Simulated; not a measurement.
# Zr7TiB16 (Ti on 12 % of the Zr sites, one arrangement): spectral function in the small cell's zone, part 3 of 3

Aim: the bands of Zr7TiB16 (Ti on 12 % of the Zr sites, one arrangement) unfolded onto the small cell's zone, to see what the second element does to them.

DFT, PBE, plane-wave PAW, default files, scalar-relativistic (the session's first sound run).

So far. Step 2 (Effective bands): The largest force component on a free atom is 0.008 eV/Å, so the atoms are at rest for these settings too. At the Fermi level the DOS is 1.92 states/eV a cell, and on the broadened curves Zr 4d holds 61 % of the total there.

The structure was built from a prototype and need not be the compound's stable phase.

## Step 3: With PBEsol

This step: DFT, PBEsol, plane-wave PAW, default files, scalar-relativistic.

The run is repeated with PBEsol on the same cell, to see how much the levels hang on the functional.

input.yaml reads:

```yaml
crystal:
  lattice:
    - [0.0, -5.4601169658, -3.494925]
    - [0.0, -5.4601169658, 3.494925]
    - [-6.3048, 0.0, -3.494925]
  atoms:
    - { symbol: Zr, position: [0.8746328831, 0.6257191704, 0.7510862873] }
    - { symbol: Zr, position: [0.6257191704, 0.8746328831, 0.2489137127] }
    - { symbol: Zr, position: [0.7503203623, 0.2496796377, 0.4993592753] }
    - { symbol: Zr, position: [0.2496796377, 0.7503203623, 0.5006407247] }
    - { symbol: Zr, position: [0.3742808296, 0.1253671169, 0.7510862873] }
    - { symbol: Zr, position: [0.5, 0.5, 0.0] }
    - { symbol: Zr, position: [0.1253671169, 0.3742808296, 0.2489137127] }
    - { symbol: Ti, position: [0.0, 0.0, 0.0] }
    - { symbol: B, position: [0.6665326845, 0.6665326845, 0.5] }
    - { symbol: B, position: [0.4127223642, 0.9179681204, 0.0] }
    - { symbol: B, position: [0.546626942, 0.2882108551, 0.2475696374] }
    - { symbol: B, position: [0.0406412177, 0.7941965794, 0.2475696374] }
    - { symbol: B, position: [0.1665326845, 0.1665326845, 0.5] }
    - { symbol: B, position: [0.2882108551, 0.546626942, 0.7524303626] }
    - { symbol: B, position: [0.9179681204, 0.4127223642, 0.0] }
    - { symbol: B, position: [0.7941965794, 0.0406412177, 0.7524303626] }
    - { symbol: B, position: [0.453373058, 0.7117891449, 0.7524303626] }
    - { symbol: B, position: [0.2058034206, 0.9593587823, 0.2475696374] }
    - { symbol: B, position: [0.3334673155, 0.3334673155, 0.5] }
    - { symbol: B, position: [0.8334673155, 0.8334673155, 0.5] }
    - { symbol: B, position: [0.9593587823, 0.2058034206, 0.7524303626] }
    - { symbol: B, position: [0.0820318796, 0.5872776358, 0.0] }
    - { symbol: B, position: [0.7117891449, 0.453373058, 0.2475696374] }
    - { symbol: B, position: [0.5872776358, 0.0820318796, 0.0] }
kpoints:
  mp_grid: { grid: [6, 6, 6] }
scf:
  occupations: { method: fermi_dirac, width: 0.05 }
  n_extra_bands: 25
hamiltonian:
  xc: pbesol
  pseudopotentials: { kind: paw }
output:
  forces: true
  stress: true
  eigenstates:
    kpoints:
      - [0.0, 0.0, 0.0]
      - [-0.0625, -0.0625, -0.125]
      - [-0.125, -0.125, -0.25]
      - [-0.1875, -0.1875, -0.375]
      - [-0.25, -0.25, -0.5]
      - [-0.3125, -0.3125, 0.375]
      # [... 32 more points ...]
      - [-0.37499925, -0.37499925, -0.2499995]
      - [-0.499999, -0.499999, -0.166666]
    e_range: [-9.0, 4.0]
    unfold: { supercell_matrix: [[-1, -2, -1], [-1, -2, 1], [-2, 0, -1]] }
```

On the command line:

```sh
> dft run input.yaml --threads 4 --pin off --max-ram 12288MiB --backend cpu --events-out ev --progress --plain --runs-dir out
```

Numbers of over 12 decimals in the logs are rounded to 6 here.

The program printed:

```text
[...]
Crystal: 24 atoms, lattice volume = 240.625 Å³
Basis set: ecut = 420 eV, 4673 PW (Γ), exchange–correlation on 90×90×100 points (8 copies of the dense FFT grid, shifted against one another)
Bands: 97, of which v1, the nominal top of the filled ones, is band 72 counted from 1 (71 counted from 0)
Symmetry: 8 space group operations
[...]
k-points: 46 of 216
[...]
SCF iter   1: F=—  HF=-33842.800607 eV  |F-HF|=—  |Δ(HF+E_count)|=         —  Δρ=7.37e-3  dr2=2.80e-1  ethr=1.77e-3  ⟨swp⟩=5.2  Hψ=17301  notcnv=0  defer=296
[...]
SCF iter   6: F=-33842.748057 eV  HF=-33842.748057 eV  |F-HF|=1.79e-8  |Δ(HF+E_count)|=   7.99e-8  Δρ=2.81e-6  dr2=2.39e-8  ethr=6.94e-11  ⟨swp⟩=11.4  Hψ=19401  notcnv=0
SCF 1 converged in 6 iterations: F = -33842.748057 eV  dr2 = 2.39e-8
[...]
NSCF: frozen V_eff on 40 k-points
SCF converged after 6 iterations
Free energy (F): -33842.748057 eV
[...]
Internal energy: -33842.732430 eV  (E = F + TS)
E sigma→0 (E₀):  -33842.740243 eV
Entropy (-TS):   -0.015628 eV (-0.651 meV/atom)
Fermi energy:    15.588618 eV
[...]
--- Forces (eV/Å), atoms counted from 1 ---
  atom   1  Zr     0.00630024     0.00454723    -0.00000000
  atom   2  Zr    -0.00630024     0.00454723     0.00000000
  atom   3  Zr    -0.00590369     0.00000000     0.00000000
  atom   4  Zr     0.00590369    -0.00000000    -0.00000000
  atom   5  Zr     0.00630024    -0.00454723     0.00000000
  atom   6  Zr    -0.00000000    -0.00000000     0.00000000
  atom   7  Zr    -0.00630024    -0.00454723     0.00000000
  atom   8  Ti     0.00000000     0.00000000     0.00000000
  atom   9  B     -0.00000000     0.00826200     0.00000000
  atom  10  B     -0.00000000    -0.01829994     0.00322957
  atom  11  B     -0.01281164     0.00641481    -0.00340515
  atom  12  B     -0.01281164     0.00641481     0.00340515
  atom  13  B     -0.00000000     0.00826200     0.00000000
  atom  14  B      0.01281164     0.00641481     0.00340515
  atom  15  B     -0.00000000    -0.01829994    -0.00322957
  atom  16  B      0.01281164     0.00641481    -0.00340515
  atom  17  B      0.01281164    -0.00641481     0.00340515
  atom  18  B     -0.01281164    -0.00641481     0.00340515
  atom  19  B      0.00000000    -0.00826200    -0.00000000
  atom  20  B      0.00000000    -0.00826200    -0.00000000
  atom  21  B      0.01281164    -0.00641481    -0.00340515
  atom  22  B      0.00000000     0.01829994     0.00322957
  atom  23  B     -0.01281164    -0.00641481    -0.00340515
  atom  24  B      0.00000000     0.01829994    -0.00322957
  max |Σ_I F_I| component: 1.39e-17 eV/Å
--- Stress (GPa, compression-positive) ---
       -3.436617       0.000000       0.000000
        0.000000      -3.304539      -0.000000
        0.000000      -0.000000      -3.520996
  P = ⅓ Tr σ = -3.4207 GPa (-34.207 kbar)
--- Band table (eV; the first three rows and the last of 46) ---
  k-point 0: bands = [... 68 lower, 13.5110, 13.5540, 14.8964, 15.0024, 15.9597, 16.0891, 16.5087, 16.7245, ... 21 higher]
  k-point 1: bands = [... 68 lower, 13.7332, 13.8726, 14.0346, 15.2258, 15.9480, 16.3924, 16.6075, 16.8132, ... 21 higher]
  k-point 2: bands = [... 68 lower, 13.9712, 14.0022, 14.5171, 14.9572, 15.1392, 16.8580, 16.9062, 17.1088, ... 21 higher]
  k-point 45: bands = [... 68 lower, 14.5531, 14.7331, 14.7394, 15.8373, 15.8393, 16.2932, 16.3234, 16.5229, ... 21 higher]
```

Elapsed: 42 s, on 4 threads of Arm Neoverse V1, shared host; peak memory 1.4 GiB; 2.8 min of CPU time.

Numbers from this step:

| Property | Result |
| --- | --- |
| free energy | -33842.7481 eV |
| energy at zero smearing | -33842.7402 eV |
| smearing term TS | 0.01563 eV |
| Fermi energy | 15.59 eV |
| pressure | -3.421 GPa |

A(k,E), total over k along the path and E. Zero: Fermi level.

Ten even steps from '0' (0.01 eV⁻¹) to '9' (3.10 eV⁻¹), each cell a mean:
```
254541012200125523200012531100
445442111100025443310125410000
124545302100033212411134200000
001111102310241003353373100000
000000001443410000566541000000
000000112032200000288910000000
000000010004100000225320000000
000000040003200001113110000000
000000011020210001136312000000
111100112210021112351412211100
875332102400014785510030232332
876445302220137884100031000025
132333331023443212000013100121
002013420001212001000002333310
001000000001220001100002354321
000200020002110000200002301123
000100000021200000010002300000
000110002122100000020021120000
000020001321000000013310013100
000000001420000000001100001210
000002016400000000000000000021
000001452200000000000000000004
```
Columns: k along the path (Å⁻¹) from 0 to 5.86 (not evenly spaced); rows upwards: E (eV) from -8.7 to 3.7.

Peaks of A(k,E) at the labelled points: for each region the eleven nearest the zero at most, each over 6 % of that point's highest, and the highest may be left out; weight and spread sum the levels within three half widths or 0.3 eV, so near peaks share levels. Peaks of the spectral function:

| point | weight on | E (eV) | A (1/eV) | weight near the peak | rms spread of levels (eV) |
| --- | --- | --- | --- | --- | --- |
| Γ | total | -2.54 | 4.94 | 3.963 | 0.138 |
| Γ | total | 1.92 | 0.324 | 0.147 | 0.069 |
| Γ | total | 2.86 | 1.755 | 1.187 | 0.072 |
| M | total | -8.5 | 1.654 | 1.988 | 0.249 |
| M | total | -3.78 | 1.687 | 1.075 | 0.167 |
| M | total | -3.02 | 1.795 | 1.998 | 0.224 |
| M | total | -2.62 | 1.994 | 1.994 | 0.225 |
| M | total | 1.8 | 0.974 | 1.052 | 0.281 |
| M | total | 2.5 | 1.952 | 1.595 | 0.163 |
| K | total | -7.72 | 3.187 | 1.976 | 0.083 |
| K | total | -6.94 | 1.78 | 0.993 | 0.003 |
| K | total | -2.34 | 3.148 | 1.98 | 0.027 |
| K | total | 1.54 | 2.359 | 1.867 | 0.154 |
| K | total | 3.2 | 1.237 | 0.999 | 0.234 |
| A | total | -6.98 | 1.59 | 0.995 | 0.006 |
| A | total | -0.86 | 3.335 | 2.009 | 0.016 |
| A | total | 0.26 | 3.519 | 3.644 | 0.236 |
| A | total | 0.72 | 3.508 | 3.762 | 0.247 |
| A | total | 1.7 | 1.446 | 0.898 | 0.134 |
| A | total | 2.9 | 0.421 | 0.201 | 0 |
| L | total | -6.96 | 1.314 | 0.991 | 0.094 |
| L | total | -4.56 | 1.684 | 1.506 | 0.216 |
| L | total | -4.08 | 1.561 | 1.986 | 0.276 |
| L | total | -2.06 | 1.257 | 0.991 | 0.164 |
| L | total | 1.92 | 0.238 | 0.17 | 0.205 |
| H | total | -8.66 | 3.178 | 1.991 | 0.001 |
| H | total | -4.98 | 1.416 | 0.99 | 0.101 |
| H | total | -2.66 | 2.731 | 1.884 | 0.134 |
| H | total | 3.04 | 0.241 | 0.27 | 0.323 |

Levels are drawn here with a half width of 0.2 eV, so heights of A(k,E) don't compare between steps with other widths.

## Step 4: Results

```yaml
least_gap_of_the_main_run_on_its_meshes_and_path: under 0.05 eV or none
weight_of_the_stored_levels_near_the_edges_6_ev_each_way_at_most_held_by_levels_of_under_half_a_state: 38 %, in 16.2 levels a point
strongest_listed_peak_within_13_ev_of_the_zero_at_1486p7_ev: 3.3 eV binding, mostly Zr 4d
strongest_listed_peak_within_13_ev_of_the_zero_at_21p2_ev: 3.3 eV binding, mostly Zr 4d
ti_3d_centre_of_the_filled_part: -3.13 eV (2.8 states an atom)
```

In Zr7TiB16 (Ti on 12 % of the Zr sites, one arrangement), 44 % of the unfolded weight of the stored levels near the edges (6 eV each way at most) lies in levels of weight 0.8 or more, which follow one band of the small cell, and 38 % in levels under 0.5; close or degenerate levels can share a band's weight without a visible splitting, and the cell has no clear gap on its mesh. At 21.2 eV the valence spectrum has its highest listed peaks within 10.8 eV at 2.4 eV (Zr 4d), 3.3 eV (Zr 4d) and 9.8 eV (Zr 4d). At 1486.7 eV the valence spectrum has its highest listed peaks within 13 eV at 0.6 eV (Zr 4d), 1.6 eV (Zr 4d), 2.3 eV (Zr 4d), 3.3 eV (Zr 4d) and 9.9 eV (mixed, Zr 4d leading), and the deeper Zr 4p line at 26.6 eV is higher still (without the spin–orbit splitting that a measurement shows). The shell named is the one with most of the intensity, cross sections included, not always the one with most states there. Point labels of the unfolded spectra are those of the small cell's ideal zone; band tables of other cells use their own zones, and a strained cell shifts the points a little. One cell of 24 atoms and one direction of each star were sampled; over many such cells the split levels would merge into broadened bands.

[Logs are printed without paths, hosts, clocks, repeated set-up lines and the standing remarks that a program may print on its own settings, such as how far it seeks lower states.]

[Hosts, paths, dates, database ids (printed as entryN), source tags and the programs' standing remarks are cut or masked in the printed files.]

[Maps of the electrostatic potential energy from the program leave out the sawtooth potential of an applied field or a dipole correction, so their vacuum need not be flat; work functions include it.]
